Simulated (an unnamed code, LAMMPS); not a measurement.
**A faulty run on glassy 73SiO2-23BaO-4TiO2 (mol %) (72 atoms)**

Program: the unnamed code. The cell: 19 Si, 6 Ba, 1 Ti and 46 O.

The input, input.yaml:

```yaml
crystal:
  lattice:
    - [10.30279, 0.0, 0.0]
    - [0.0, 10.30279, 0.0]
    - [0.0, 0.0, 10.30279]
  atoms:
    - { symbol: Si, position: [0.41232, 0.99671, 0.83515] }
    - { symbol: Si, position: [0.32641, 0.62654, 0.59352] }
    - { symbol: Si, position: [0.53274, 0.61773, 0.09595] }
    - { symbol: Si, position: [0.99218, 0.39271, 0.75058] }
    - { symbol: Si, position: [0.13682, 0.35139, 0.00817] }
    - { symbol: Si, position: [0.02675, 0.67237, 0.67581] }
    - { symbol: Si, position: [0.03987, 0.08436, 0.10382] }
    - { symbol: Si, position: [0.4688, 0.05716, 0.13325] }
    - { symbol: Si, position: [0.40095, 0.36291, 0.14688] }
    - { symbol: Si, position: [0.0066, 0.53466, 0.2236] }
    - { symbol: Si, position: [0.71296, 0.5819, 0.31622] }
    - { symbol: Si, position: [0.70805, 0.9929, 0.72903] }
    - { symbol: Si, position: [0.74839, 0.74194, 0.58182] }
    - { symbol: Si, position: [0.6684, 0.2917, 0.4021] }
    - { symbol: Si, position: [0.73465, 0.15312, 0.13427] }
    - { symbol: Si, position: [0.87846, 0.19738, 0.57613] }
    - { symbol: Si, position: [0.10544, 0.12223, 0.40414] }
    - { symbol: Si, position: [0.2188, 0.40862, 0.39374] }
    [... 48 atom lines left out ...]
    - { symbol: O, position: [0.99182, 0.25583, 0.66786] }
    - { symbol: O, position: [0.042, 0.67681, 0.18034] }
    - { symbol: O, position: [0.59405, 0.45857, 0.82226] }
    - { symbol: O, position: [0.6539, 0.66654, 0.69432] }
    - { symbol: O, position: [0.55782, 0.21966, 0.47812] }
    - { symbol: O, position: [0.62489, 0.03686, 0.14015] }
kpoints:
  mp_grid: { grid: [1, 1, 1] }
hamiltonian:
  xc: pbe
scf:
  occupations: { method: gaussian, width: 0.05 }
  max_iter: 50
output:
  forces: true
magnetization:
  spin_polarized: "yes please"
```

On the command line:

```bash
dft run input.yaml --threads 4 --pin off --max-ram 8192MiB --backend cpu --events-out ev --progress --plain --runs-dir out
```

Output:

```text
Error: YAML parse error: error: line 89 column 19: invalid boolean (strict mode expects true/false)
  --> <input>:89:19
   |
87 |   forces: true
88 | magnetization:
89 |   spin_polarized: "yes please"
   |                   ^ invalid boolean (strict mode expects true/false)
```

The job ended after 0.05 s (4 threads of Arm Neoverse N1, shared host; peak memory 0.021 GiB).

What is at fault here, and what would mend it?

A value that the key doesn't take: magnetization.spin_polarized = "yes please".

The fix is to take out magnetization.spin_polarized.

The program refused it before any cycle.

[Logs are printed without paths, hosts, clocks, repeated set-up lines and the standing remarks that a program may print on its own settings, such as how far it seeks lower states.]

[Hosts, paths, dates, database ids (printed as entryN), source tags and the programs' standing remarks are cut or masked in the printed files.]
